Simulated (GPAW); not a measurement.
## V2NO2 MXene monolayer: dipole along the normal against field, fitted and tested on a withheld row

System: V2NO2 MXene monolayer, 2 O, 2 V and 1 N in the cell. Cell as run: a = 2.875, b = 2.875, c = 20.398 Å, angles 90.0, 90.0, 120.0°, 5 atoms. From the study “Screening of a field by V2NO2 MXene monolayer”.

Method: GPAW, PAW setups; layer in a repeated cell with vacuum, relaxation of atoms and in-plane cell; induced dipole against applied field (GPAW 26.7.0). Settings shared by all rows: cutoff 500 eV. One magnetic start was tried; another order may lie lower. The layer's cell and atoms come from the relaxation; spin-orbit coupling and temperature are left out.

The table, with one value held back:

| field (V/Å) | dipole along the normal (e·Å) |
| --- | --- |
| -0.2 | -0.0434 |
| -0.1 | ? |
| -0.05 | -0.0108 |
| 0 | 0.0005 |
| 0.05 | 0.0109 |
| 0.1 | 0.0217 |
| 0.2 | 0.0434 |
| 0.3 | 0.0651 |

Q: Choose a law, fit it, and give the withheld dipole along the normal (field = -0.1 V/Å).

**Law.** In a weak field the induced dipole is proportional to the field, so the points should lie on a straight line whose intercept is the permanent dipole. In symbols, p = c0 + c1 F, with dipole along the normal in e·Å.

**Fit.** Least squares on 7 rows: the means are 0.0571429 for F and 0.0124857 for the value; the sums about the means are Sxx = 0.162143 and Sxy = 0.0351507. So c1 = Sxy/Sxx = 0.216789 and c0 = 0.0124857 − c1 × 0.0571429 = 9.7797e-5.

| field (V/Å) | computed | fit | computed − fit |
| --- | --- | --- | --- |
| -0.2 | -0.0434 | -0.04326 | -0.00014 |
| -0.05 | -0.0108 | -0.01074 | -0.00006 |
| 0 | 0.0005 | 0.00010 | 0.00040 |
| 0.05 | 0.0109 | 0.01094 | -0.00004 |
| 0.1 | 0.0217 | 0.02178 | -0.00008 |
| 0.2 | 0.0434 | 0.04346 | -0.00006 |
| 0.3 | 0.0651 | 0.06513 | -0.00003 |

The slope, 0.217 e Å²/V, is the response of the cell; times 14.40 eV Å it is a polarisability volume α of 3.12 Å³. Over the cell's area of 7.157 Å², 4πα/A = 5.48 Å, which in a slab model is d (1 − 1/ε).

**Prediction.** At field = -0.1 V/Å the law predicts -0.02158 e·Å. The computed value is -0.0217 e·Å, 0.00012 below the prediction (0.6 % of it). The row lies between fitted rows, so this is an interpolation. The miss is smaller than the rms residual of the fit, 0.00017.

Measured cost of this study's runs, whether or not they are used above (GPAW, whole script, PBE, spin-polarised, V2NO2, 5 atoms, k-mesh 12×12, cutoff 500 eV): 8 runs, 2.6 to 31 min each, on 1 thread of Intel Xeon Platinum 8259CL at 2.50GHz (Skylake/Cascade Lake), shared host.

[Hosts, paths, dates, database ids (printed as entryN), source tags and the programs' standing remarks are cut or masked in the printed files.]
